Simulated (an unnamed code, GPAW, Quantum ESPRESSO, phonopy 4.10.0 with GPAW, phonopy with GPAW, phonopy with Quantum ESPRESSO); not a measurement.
Consider LiSc, space group Pm-3m.

It takes space group Pm-3m (No. 221, cubic). Conventional cell: a = 3.397 Å, b = 3.397 Å, c = 3.397 Å, α = 90.00°, β = 90.00°, γ = 90.00°. Nearest to Sc lie 8 Li at 2.94 Å. Nearest to Li lie 8 Sc at 2.94 Å. Farther neighbours are not listed.

```xyz
2
Lattice="3.3967 0.0000 0.0000 0.0000 3.3967 0.0000 0.0000 0.0000 3.3967" Properties=species:S:1:pos:R:3 pbc="T T T"
Sc    1.6983    1.6983    1.6983
Li    0.0000    0.0000    0.0000
```

Level of theory: DFT LDA, scalar-relativistic, plane waves, GPAW PAW setups, in phonopy 4.10.0 with GPAW 26.7.0. Run with cutoff 650 eV, smearing width 0.1 eV, 12×12×12 k-mesh, 1×1×1 supercell, displacement 0.02 Å, n displaced cells 2.

No LO-TO term; unit eigenvectors of the mass-weighted matrix.

**Question.** Give the vibrational modes at Γ at this level of theory.

2 atoms give 6 modes, of which three are translations at zero and 3 are optical. In the optical mode the centre of mass rests, so Li takes the share M(Sc)/(M(Li) + M(Sc)) = 87 % of the kinetic energy. The highest mode in this list at Γ lies at 372.5 cm⁻¹.

Modes at Γ, with each element's share of the kinetic energy:

```tsv
mode	frequency (cm⁻¹)	symmetry	Sc %	Li %
1	0.0	T1u	87	13
2	0.0	T1u	87	13
3	0.0	T1u	87	13
4	372.5	T1u	13	87
5	372.5	T1u	13	87
6	372.5	T1u	13	87
```

Displacements in mode 4 (372.5 cm⁻¹), the largest set to 1:
```
Sc1  0.00 -0.15  0.00
Li2  0.00  1.00  0.00
```

Run time: 35 s on 2 MPI ranks of Arm Neoverse V2, shared host (GPAW, forces on displaced supercells, LDA, LiSc, 2 atoms, k-mesh 12×12×12, supercell 1×1×1).

[Host names and launcher messages were left out of these logs when they were recorded.]

[Logs are printed without paths, hosts, clocks, repeated set-up lines and the standing remarks that a program may print on its own settings, such as how far it seeks lower states.]

[Hosts, paths, dates, database ids (printed as entryN), source tags and the programs' standing remarks are cut or masked in the printed files.]

[This study's Quantum ESPRESSO runs used version 7.5.]
